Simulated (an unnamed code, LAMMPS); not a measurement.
# Squeezing and shearing a frame of amorphous polyisobutylene (as short chains C10H22) from 250 K (128 atoms), part 2 of 3

Aim: relax a frame of amorphous polyisobutylene (as short chains C10H22) from 250 K (128 atoms), then change its volume and shape to read moduli from the stress.

unnamed code; Kohn-Sham DFT, PBE+D4, PAW (set soft_2), plane waves.

The cell: 40 C and 88 H. The network of contacts between molecules at the start is that of the classical potential that made the cell. The Brillouin zone is sampled at Γ only.

So far. Step 2 (Single point at the start): The r.m.s. force at the start is 0.74 eV/Å. Step 3 (Cell and atoms relaxed): The relaxation converged after 23 steps, with a largest force component of 0.030 eV/Å.

## 4. Single point at the relaxed geometry

One more single point at the end of the walk gives the fuller output and checks the residual forces.

File input.yaml:

```yaml
crystal:
  lattice:
    - [10.06657, 0.0784, -0.07864]
    - [0.0784, 10.28618, -0.00498]
    - [-0.07864, -0.00498, 10.36641]
  atoms:
    - { symbol: C, position: [0.28884, 0.90678, 0.40857] }
    - { symbol: C, position: [0.21248, 0.81511, 0.31911] }
    - { symbol: C, position: [0.20244, 0.67304, 0.36641] }
    - { symbol: C, position: [0.113, 0.66734, 0.48529] }
    - { symbol: C, position: [0.3411, 0.62144, 0.40753] }
    - { symbol: C, position: [0.15529, 0.5795, 0.25748] }
    [... 116 atom lines left out ...]
    - { symbol: H, position: [0.71596, 0.41987, 0.66648] }
    - { symbol: H, position: [0.79459, 0.50206, 0.53836] }
    - { symbol: H, position: [0.61888, 0.48898, 0.53862] }
    - { symbol: H, position: [0.91214, 0.63643, 0.69628] }
    - { symbol: H, position: [0.82947, 0.73997, 0.8062] }
    - { symbol: H, position: [0.83216, 0.56894, 0.83147] }
kpoints:
  mp_grid: { grid: [1, 1, 1] }
hamiltonian:
  xc: pbe
  dispersion: d4
scf:
  occupations: { method: fixed }
output:
  forces: true
  stress: true
  populations: intrinsic
  dos:
    method: { smearing: { sigma: 0.1 } }
    de: 0.1
    projected: { site_lists: { C: [C], H: [H] } }
  eigenvalues: true
  write_density: true
  write_potential: true
  volumetric_format: npy
```

Launch:

```sh
dft run input.yaml --threads 4 --pin off --max-ram 8192MiB --backend cpu --events-out ev --progress --plain --runs-dir out
```

Numbers of over 12 decimals in the logs are rounded to 6 here.

The program printed:

```text
[...]
Crystal: 128 atoms, lattice volume = 1073.278 Å³
Basis set: ecut = 420 eV, 20987 PW (Γ), exchange–correlation on 144×144×144 points (8 copies of the dense FFT grid, shifted against one another)
Bands: 252, of which v1, the nominal top of the filled ones, is band 124 counted from 1 (123 counted from 0)
Symmetry: 1 space group operations
[...]
k-points: 1
[...]
SCF iter   1: F=—  HF=-11462.625038 eV  |F-HF|=—  |Δ(HF+E_count)|=         —  Δρ=4.23e-3  dr2=1.82e-1  ethr=1.77e-3  ⟨swp⟩=4.0  Hψ=867  notcnv=0  defer=123
[...]
SCF iter   7: F=-11462.633705 eV  HF=-11462.633705 eV  |F-HF|=8.73e-8  |Δ(HF+E_count)|=   1.33e-6  Δρ=2.86e-6  dr2=9.40e-8  ethr=4.03e-11  ⟨swp⟩=19.0  Hψ=2440  notcnv=0
SCF 1 converged in 7 iterations: F = -11462.633705 eV  dr2 = 9.40e-8
[...]
SCF converged after 7 iterations
Free energy (F): -11462.633705 eV
[...]
Internal energy: -11462.633705 eV  (E = F + TS)
E sigma→0 (E₀):  -11462.633705 eV
Fermi energy:    -1.942648 eV
[...]
--- Forces (eV/Å), atoms counted from 1 ---
  atom   1  C     -0.00340950     0.00284399    -0.00204329
  atom   2  C     -0.00449100    -0.00065296     0.00145971
  atom   3  C      0.00338872     0.00055881    -0.00180157
  atom   4  C     -0.00362678    -0.00190029    -0.00356674
  atom   5  C      0.00137447     0.00022670    -0.00238207
  atom   6  C     -0.00324169     0.00471443    -0.00028251
  atom   7  C     -0.00007140    -0.00517931     0.00046139
  atom   8  C     -0.00316304    -0.00076387    -0.00036196
  atom   9  C     -0.00328277    -0.00142757     0.00140803
  atom  10  C     -0.00450501     0.00195177     0.00096372
  atom  11  H      0.00090488    -0.00119612     0.00018071
  atom  12  H     -0.00263787     0.00221383     0.00623301
  atom  13  H      0.00631824    -0.00025633     0.00049029
  atom  14  H      0.00351284    -0.00238066    -0.00466184
[...]
atom 127  H     -0.00026597     0.00138069     0.00123295
  atom 128  H      0.00141883    -0.00047599     0.00170865
  max |Σ_I F_I| component: 6.17e-5 eV/Å
--- Stress (GPa, compression-positive) ---
       -0.018153       0.005045       0.001680
        0.005045      -0.024317       0.008055
        0.001680       0.008056       0.001259
  P = ⅓ Tr σ = -0.0137 GPa (-0.137 kbar)
--- Band table (eV) ---
[...]
--- intrinsic populations: 128 sites ---
  site symbol       q [e]
     0      C      4.5018
     1      C      4.3044
     2      C      3.9358
[...]
127      H      0.8384
  spilling = -0.000000 (of n_electrons = 248.000000)
```

It took 13 s on 4 threads of Intel Xeon Platinum 8259CL at 2.50GHz (Skylake/Cascade Lake), shared host; peak memory 1.2 GiB; 46 s of CPU time.

Read from the output:

| Quantity | Value |
| --- | --- |
| free energy | -11462.6337 eV |
| free energy per atom | -89.5518 eV/atom |
| SCF cycles | 7 |
| pressure | -0.01374 GPa |
| r.m.s. force component | 0.0042 eV/Å |
| longest force | 0.03478 eV/Å |
| Fermi energy | -1.943 eV |
| gap (highest filled to lowest empty level) | 5.896 eV |

Intrinsic-atomic-orbital charges by element:

```
element  coordination  atoms  mean charge (e)  spread   least    most
      C           all     40            -0.35   0.222  -0.508  0.0719
      H           all     88            0.159  0.0061   0.146   0.176
```

Density of states as counts of states in windows of 1 eV (from the Fermi level), total and the larger projections:

```
from (eV)  to (eV)  total   C p   H s   C s
      -14      -13   13.6   1.8   2.5   9.1
      -13      -12    1.5   0.2   0.3   1.0
      -12      -11    8.0   1.2   2.2   4.6
      -11      -10   10.5   1.9   3.4   5.0
      -10       -9   21.5   3.8   6.8  10.6
       -9       -8    8.0   2.1   2.5   3.3
       -8       -7    0.0   0.0   0.0   0.0
       -7       -6    9.3   4.2   2.3   2.6
       -6       -5    6.7   3.3   1.8   1.4
       -5       -4   25.5  18.1   6.4   0.5
       -4       -3   26.7  18.2   7.8   0.4
       -3       -2   40.8  25.9  14.1   0.4
       -2       -1   37.7  23.8  13.5   0.2
       -1        0   34.8  25.4   8.8   0.5
        0        1    2.4   1.9   0.5   0.0
        1        5    0.0   0.0   0.0   0.0
```

With fixed occupations the program's Fermi level is the highest filled level; weight inside the gap is the broadening of levels at its edges.

Between -14 and -14 eV lie 1 more states.

The levels nearest the highest filled one (over half full), pooled over k-points and spins:

```
level less the highest filled one (eV)  occupation
                                -0.331           2
                                -0.279           2
                               -0.0735           2
                               -0.0398           2
                               -0.0049           2
                                     0           2
                                  5.90           0
                                  6.76           0
                                  6.89           0
                                  7.04           0
                                  7.10           0
                                  7.19           0
```

Valence density in the bc plane at fractional x = 0.113, with atoms of C and H within 0.2 Å of it. It is the smooth field of the valence electrons, not physical close to the nuclei.

Values in e/Å³, 13 rows by 16 columns, each cell a mean:
```
0.7 0.1 0.0 0.1 0.1 0.0 0.0 0.1 0.0 0.0 0.1 0.2 0.1 0.1 0.2 0.5
1.2 0.2 0.2 1.0 0.5 0.1 0.0 0.0 0.0 0.0 0.0 0.0 0.0 0.3 1.0 1.6
1.0 0.4 0.6 1.3 0.6 0.2 0.3 0.5 0.1 0.0 0.0 0.0 0.0 0.1 0.6 1.1
0.2 0.2 0.4 1.1 0.9 0.3 0.5 1.0 0.2 0.0 0.0 0.0 0.0 0.0 0.1 0.1
0.2 0.1 0.1 0.4 0.8 0.3 0.1 0.1 0.0 0.0 0.1 0.1 0.0 0.0 0.0 0.2
0.3 0.1 0.3 1.0 1.6 0.9 0.1 0.0 0.1 0.4 0.6 0.8 0.2 0.0 0.0 0.2
0.0 0.1 0.6 1.2 0.9 0.5 0.1 0.0 0.3 1.3 1.7 1.4 0.2 0.0 0.0 0.0
0.0 0.0 0.1 0.1 0.1 0.1 0.0 0.0 0.1 0.3 0.9 0.7 0.2 0.1 0.0 0.0
0.0 0.0 0.0 0.0 0.0 0.0 0.0 0.3 0.4 0.4 0.4 0.3 0.3 0.9 0.4 0.0
0.0 0.0 0.0 0.0 0.0 0.0 0.0 0.3 0.9 1.4 0.6 0.1 0.2 0.6 0.3 0.0
0.0 0.0 0.0 0.0 0.0 0.0 0.1 0.1 0.4 0.9 0.4 0.1 0.1 0.1 0.0 0.0
0.0 0.0 0.0 0.0 0.0 0.0 0.2 0.4 0.2 0.2 0.3 0.5 0.3 0.1 0.0 0.0
0.1 0.0 0.0 0.0 0.0 0.0 0.3 0.9 0.2 0.1 0.5 1.3 0.3 0.0 0.0 0.0
```
Columns run along b (10.3 Å), rows up along c (10.4 Å). Atoms in or near the plane, at fractional coordinates: C at (0.67, 0.49), H at (0.85, 0.30), H at (0.57, 0.51), H at (0.45, 0.03), H at (0.70, 0.02), C at (0.27, 0.55), C at (0.97, 0.85), H at (0.18, 0.50), H at (0.46, 0.75), H at (0.23, 0.88).

Electrostatic potential energy in the bc plane at fractional x = 0.113, with atoms of C and H within 0.2 Å of it. With pseudopotentials it is smooth inside the atoms' cores, unlike the true potential.

Ten even steps from '_' (-37 eV) to '@' (5 eV), each cell a mean:
```
**%%@@@@@@@@@@@@@@@@@@@@@@@@@@@@@@@@@@@@%%%%@@@@@@@@@@@@%%
==##@@@@@@@@%%%%@@@@@@@@@@@@@@@@@@@@@@@@@@@@@@@@@@@@@@%%**
::##@@@@@@%%::--%%@@@@@@@@@@@@@@@@@@@@@@@@@@@@@@@@##**::..
__**@@@@@@##++**%%@@@@@@@@@@@@@@@@@@@@@@@@@@@@@@%%**==____
--##%%@@##--::++%%@@@@@@@@%%@@@@@@@@@@@@@@@@@@@@@@@@##--..
%%%%%%%%##::..==%%@@@@%%++..++@@@@@@@@@@@@@@@@@@@@@@@@%%%%
@@@@@@@@@@##****##%%@@%%**--##@@@@@@@@@@@@@@@@@@@@@@@@@@@@
@@@@@@@@@@@@##****%%@@@@@@@@@@@@@@@@@@@@@@@@@@@@@@@@@@@@@@
@@@@@@@@@@@@%%####%%@@@@@@@@@@@@@@@@@@@@@@@@@@@@@@@@@@@@@@
##%%@@@@@@@@##--::++%%@@@@@@@@@@@@@@@@@@%%%%@@@@@@@@@@@@%%
%%@@@@@@%%##==____..##@@@@@@@@%%######++**##@@@@@@@@@@@@%%
@@@@@@@@++__--::..==%%@@@@@@@@##..--..____**@@@@@@@@@@@@@@
@@@@@@@@##==##%%%%%%@@@@@@@@@@@@##**..____++@@@@@@@@@@@@@@
@@@@@@@@@@@@@@@@@@@@@@@@@@@@@@@@@@%%**--++%%@@@@@@@@@@@@@@
@@@@@@@@@@@@@@@@@@@@@@@@@@@@@@@@@@@@%%%%%%@@@@@@@@@@@@@@@@
@@@@@@@@@@@@@@@@@@@@@@@@@@@@%%@@@@%%%%%%%%@@@@%%****@@@@@@
@@@@@@@@@@@@@@@@@@@@@@@@@@##**##++++##%%@@@@@@%%....##@@@@
@@@@@@@@@@@@@@@@@@@@@@@@@@@@%%**____++%%@@@@@@@@####@@@@@@
@@@@@@@@@@@@@@@@@@@@@@@@@@@@@@##----**@@@@@@@@@@@@@@@@@@@@
@@@@@@@@@@@@@@@@@@@@@@@@@@@@@@%%%%##%%@@@@@@@@@@@@@@@@@@@@
@@@@@@@@@@@@@@@@@@@@@@@@@@@@@@@@@@%%@@@@@@@@@@@@@@@@@@@@@@
@@@@@@@@@@@@@@@@@@@@@@@@@@%%%%@@@@@@@@%%%%%%@@@@@@@@@@@@@@
@@@@@@@@@@@@@@@@@@@@@@@@**::**@@@@@@@@##==**@@@@@@@@@@@@@@
@@@@@@@@@@@@@@@@@@@@@@@@**--##@@@@@@@@**__==@@@@@@@@@@@@@@
```
Columns run along b (10.3 Å; values clipped at the 3rd and 97th percentile), rows up along c (10.4 Å). Atoms in or near the plane, at fractional coordinates: C at (0.67, 0.49), H at (0.85, 0.30), H at (0.57, 0.51), H at (0.45, 0.03), H at (0.70, 0.02), C at (0.27, 0.55), C at (0.97, 0.85), H at (0.18, 0.50), H at (0.46, 0.75), H at (0.23, 0.88).

Filled and empty levels are parted by 5.90 eV (at Γ alone); a semilocal functional tends to put such gaps too low. In a disordered cell it changes from sample to sample, and tail or defect levels can set it. Mean intrinsic-atomic-orbital charges: C -0.35, H +0.16 e. The largest share in the top eV of filled states is C p (73 % of the projected weight), and in the lowest eV of empty states H s (55 % of the projected weight).

## 5. Volume -3 %

The relaxed cell is scaled evenly and the atoms are relaxed again; the stress at the end gives one point of P(V).

input.yaml, the sections that differ from step 4:

```yaml
crystal:
  lattice:
    - [9.96488, 0.07761, -0.07785]
    - [0.07761, 10.18227, -0.00493]
    - [-0.07785, -0.00493, 10.26169]
  atoms:
    [... the 128 atom lines of step 4 ...]
output:
  forces: true
  eigenvalues: true
  stress: true
relax:
  f_tol: 0.05
  max_steps: 70
# kpoints, hamiltonian, scf: as in step 4
```

The program printed:

```text
Warning: output.stress: scf.convergence.dr2_threshold = 1e-7 eV (the SCF's general default) is looser than the 1.08e-8 eV advised for a printed stress (1e-10 eV for each atom of the cell: 128, of which 108 are counted). What an SCF threshold leaves in a stress goes as its square root, and in the free energy as the threshold itself, and one threshold admits the most on a small cell: [...]
[...]
Crystal: 128 atoms, lattice volume = 1041.080 Å³
Basis set: ecut = 420 eV, 20327 PW (Γ), exchange–correlation on 144×144×144 points (8 copies of the dense FFT grid, shifted against one another)
Bands: 252, of which v1, the nominal top of the filled ones, is band 124 counted from 1 (123 counted from 0)
Symmetry: 1 space group operations
[...]
k-points: 1
[...]
SCF iter   1: F=—  HF=-11462.313035 eV  |F-HF|=—  |Δ(HF+E_count)|=         —  Δρ=4.44e-3  dr2=1.90e-1  ethr=1.77e-3  ⟨swp⟩=5.0  Hψ=868  notcnv=0  defer=123
[...]
SCF iter   5: F=—  HF=-11462.316140 eV  |F-HF|=—  |Δ(HF+E_count)|=   2.18e-4  Δρ=4.44e-5  dr2=2.64e-5  ethr=7.16e-8  ⟨swp⟩=2.0  Hψ=255  notcnv=0  defer=126
SCF iter   6: F=-11462.316146 eV  HF=-11462.316145 eV  |F-HF|=9.42e-7  |Δ(HF+E_count)|=   4.58e-6  Δρ=1.10e-5  dr2=1.26e-6  ethr=1.07e-8  ⟨swp⟩=15.0  Hψ=1812  notcnv=0
SCF 1 converged in 6 iterations: F = -11462.316146 eV  dr2 = 1.26e-6
[...]
relax step   1: F+E_penalty+E_count = -11462.31614564 eV  Δ(F+E_penalty+E_count) = +0.000e0 eV  max|allowed force component| = 3.687e-1 eV/Å  Δτ_max = 0.0000 Å  (6 SCF iters, dr2 threshold 6.25e-5 eV, accepted)
[...]
relax step   2: F+E_penalty+E_count = -11462.58554155 eV  Δ(F+E_penalty+E_count) = -2.694e-1 eV  max|allowed force component| = 1.142e-1 eV/Å  Δτ_max = 0.0311 Å  (6 SCF iters, dr2 threshold 8.50e-6 eV, accepted)
[...]
relax step   3: F+E_penalty+E_count = -11462.61405597 eV  Δ(F+E_penalty+E_count) = -2.851e-2 eV  max|allowed force component| = 2.718e-2 eV/Å  Δτ_max = 0.0229 Å  (7 SCF iters, accepted)
SCF converged after 7 iterations
Free energy (F): -11462.614056 eV
[...]
Internal energy: -11462.614056 eV  (E = F + TS)
E sigma→0 (E₀):  -11462.614056 eV
Fermi energy:    -1.769347 eV
[...]
Σ components = -11462.614056   (vs F -11462.614056, Δ=0.00e0)
--- Forces (eV/Å), atoms counted from 1 ---
  atom   1  C      0.00854299     0.02712163     0.00420202
  atom   2  C      0.00728933     0.00297648     0.00124059
  atom   3  C     -0.00744205    -0.00847103    -0.01353038
  atom   4  C     -0.00805972    -0.00087319     0.02229496
[...]
atom 128  H     -0.00296560     0.00373934    -0.00496448
  max |Σ_I F_I| component: 1.49e-4 eV/Å
--- Stress (GPa, compression-positive) ---
        0.154150       0.022006       0.008105
        0.022006       0.126005      -0.008100
        0.008105      -0.008100       0.208889
  P = ⅓ Tr σ = 0.1630 GPa (1.630 kbar)
--- Band table (eV) ---
[...]
--- Relaxed structure (3 steps of the walk, 3 accepted, 0 SCFs on fresh bases) ---
  F+E_penalty+E_count = -11462.61405597 eV   max|allowed force component| = 2.718e-2 eV/Å
  atoms:
    - { symbol: C, position: [0.290105, 0.908804, 0.409959] }
    - { symbol: C, position: [0.213246, 0.816526, 0.319154] }
    - { symbol: C, position: [0.203020, 0.673200, 0.367200] }
    - { symbol: C, position: [0.112219, 0.668019, 0.486910] }
[...]
- { symbol: H, position: [0.834471, 0.567361, 0.832878] }
```

Run time: 36 s. Hardware: 4 threads; peak memory 1.2 GiB.

The program notes that the SCF threshold is loose for the stress.

The relaxation converged after 3 steps, 0.298 eV below its start, with a largest force component of 0.027 eV/Å.

Volume -3 %: the energy stands 0.0196 eV above that of the reference, at a pressure of 0.163 GPa.

## 6. Volume +3 %

The relaxed cell is scaled to another volume.

input.yaml, the sections that differ from step 5:

```yaml
crystal:
  lattice:
    - [10.16625, 0.07918, -0.07942]
    - [0.07918, 10.38803, -0.00503]
    - [-0.07942, -0.00503, 10.46905]
  atoms:
    [... the 128 atom lines of step 4 ...]
# kpoints, hamiltonian, scf, output, relax: as in step 5
```

The program printed:

```text
[...]
Crystal: 128 atoms, lattice volume = 1105.477 Å³
Basis set: ecut = 420 eV, 21613 PW (Γ), exchange–correlation on 144×144×144 points (8 copies of the dense FFT grid, shifted against one another)
Bands: 252, of which v1, the nominal top of the filled ones, is band 124 counted from 1 (123 counted from 0)
Symmetry: 1 space group operations
[...]
k-points: 1
[...]
SCF iter   1: F=—  HF=-11462.326603 eV  |F-HF|=—  |Δ(HF+E_count)|=         —  Δρ=4.03e-3  dr2=1.74e-1  ethr=1.77e-3  ⟨swp⟩=4.0  Hψ=860  notcnv=0  defer=123
[...]
SCF iter   5: F=—  HF=-11462.340999 eV  |F-HF|=—  |Δ(HF+E_count)|=   2.17e-4  Δρ=4.79e-5  dr2=3.32e-5  ethr=7.91e-8  ⟨swp⟩=2.0  Hψ=255  notcnv=0  defer=126
SCF iter   6: F=-11462.341004 eV  HF=-11462.341003 eV  |F-HF|=1.13e-6  |Δ(HF+E_count)|=   4.25e-6  Δρ=1.12e-5  dr2=1.48e-6  ethr=1.34e-8  ⟨swp⟩=16.0  Hψ=1777  notcnv=0
SCF 1 converged in 6 iterations: F = -11462.341004 eV  dr2 = 1.48e-6
[...]
relax step   1: F+E_penalty+E_count = -11462.34100450 eV  Δ(F+E_penalty+E_count) = +0.000e0 eV  max|allowed force component| = 3.313e-1 eV/Å  Δτ_max = 0.0000 Å  (6 SCF iters, dr2 threshold 6.25e-5 eV, accepted)
[...]
relax step   2: F+E_penalty+E_count = -11462.59195776 eV  Δ(F+E_penalty+E_count) = -2.510e-1 eV  max|allowed force component| = 1.089e-1 eV/Å  Δτ_max = 0.0330 Å  (6 SCF iters, dr2 threshold 6.86e-6 eV, accepted)
[...]
relax step   3: F+E_penalty+E_count = -11462.61746624 eV  Δ(F+E_penalty+E_count) = -2.551e-2 eV  max|allowed force component| = 2.782e-2 eV/Å  Δτ_max = 0.0222 Å  (7 SCF iters, accepted)
SCF converged after 7 iterations
Free energy (F): -11462.617466 eV
[...]
Internal energy: -11462.617466 eV  (E = F + TS)
E sigma→0 (E₀):  -11462.617466 eV
Fermi energy:    -2.106375 eV
[...]
Σ components = -11462.617466   (vs F -11462.617466, Δ=0.00e0)
--- Forces (eV/Å), atoms counted from 1 ---
  atom   1  C     -0.00622177    -0.02781530    -0.00204908
  atom   2  C     -0.01202812    -0.00208529    -0.00840329
  atom   3  C      0.01166897     0.01745505     0.02304618
  atom   4  C     -0.00122727    -0.00325268    -0.02735475
[...]
atom 128  H      0.00255862    -0.00566904     0.00740182
  max |Σ_I F_I| component: 9.50e-5 eV/Å
--- Stress (GPa, compression-positive) ---
       -0.126825      -0.012123      -0.022302
       -0.012124      -0.079484       0.014107
       -0.022302       0.014108      -0.098484
  P = ⅓ Tr σ = -0.1016 GPa (-1.016 kbar)
--- Band table (eV) ---
[...]
--- Relaxed structure (3 steps of the walk, 3 accepted, 0 SCFs on fresh bases) ---
  F+E_penalty+E_count = -11462.61746624 eV   max|allowed force component| = 2.782e-2 eV/Å
  atoms:
    - { symbol: C, position: [0.287651, 0.905118, 0.408046] }
    - { symbol: C, position: [0.212217, 0.813913, 0.319647] }
    - { symbol: C, position: [0.202006, 0.673132, 0.366253] }
    - { symbol: C, position: [0.113913, 0.667297, 0.484356] }
[...]
- { symbol: H, position: [0.830940, 0.570829, 0.830806] }
```

Elapsed: 35 s, on 4 threads; peak memory 1.3 GiB; 2.2 min of CPU time.

The relaxation converged after 3 steps, 0.276 eV below its start, with a largest force component of 0.028 eV/Å.

Volume +3 %: the energy stands 0.0162 eV above that of the reference, at a pressure of -0.102 GPa.

## 7. Volume -6 %

The relaxed cell is scaled to another volume.

Input and log are left out; they have the form of those shown for this kind of step.

The job ended after 56 s (4 threads of Intel Xeon Platinum 8259CL at 2.50GHz (Skylake/Cascade Lake), shared host; peak memory 1.2 GiB).

The relaxation converged after 5 steps, 1.25 eV below its start, with a largest force component of 0.0088 eV/Å.

Volume -6 %: the energy stands 0.0675 eV above that of the reference, at a pressure of 0.389 GPa.

## 8. Volume +6 %

The relaxed cell is scaled to another volume.

Input and log are left out; they have the form of those shown for this kind of step.

Elapsed: 42 s, on 4 threads of Intel Xeon Platinum 8259CL at 2.50GHz (Skylake/Cascade Lake), shared host; peak memory 1.3 GiB.

The relaxation converged after 4 steps, 1.07 eV below its start, with a largest force component of 0.035 eV/Å.

Volume +6 %: the energy stands 0.0498 eV above that of the reference, at a pressure of -0.230 GPa.

## 9. Volume -10 %

The relaxed cell is scaled to another volume.

Input and log are left out; they have the form of those shown for this kind of step.

Elapsed: 58 s, on 4 threads of Intel Xeon Platinum 8259CL at 2.50GHz (Skylake/Cascade Lake), shared host; peak memory 1.2 GiB; 3.7 min of CPU time.

The relaxation converged after 5 steps, 3.68 eV below its start, with a largest force component of 0.011 eV/Å.

Volume -10 %: the energy stands 0.219 eV above that of the reference, at a pressure of 0.804 GPa.

(Continued in part 3 of 3.)

[Logs are printed without paths, hosts, clocks, repeated set-up lines and the standing remarks that a program may print on its own settings, such as how far it seeks lower states.]

[Hosts, paths, dates, database ids (printed as entryN), source tags and the programs' standing remarks are cut or masked in the printed files.]
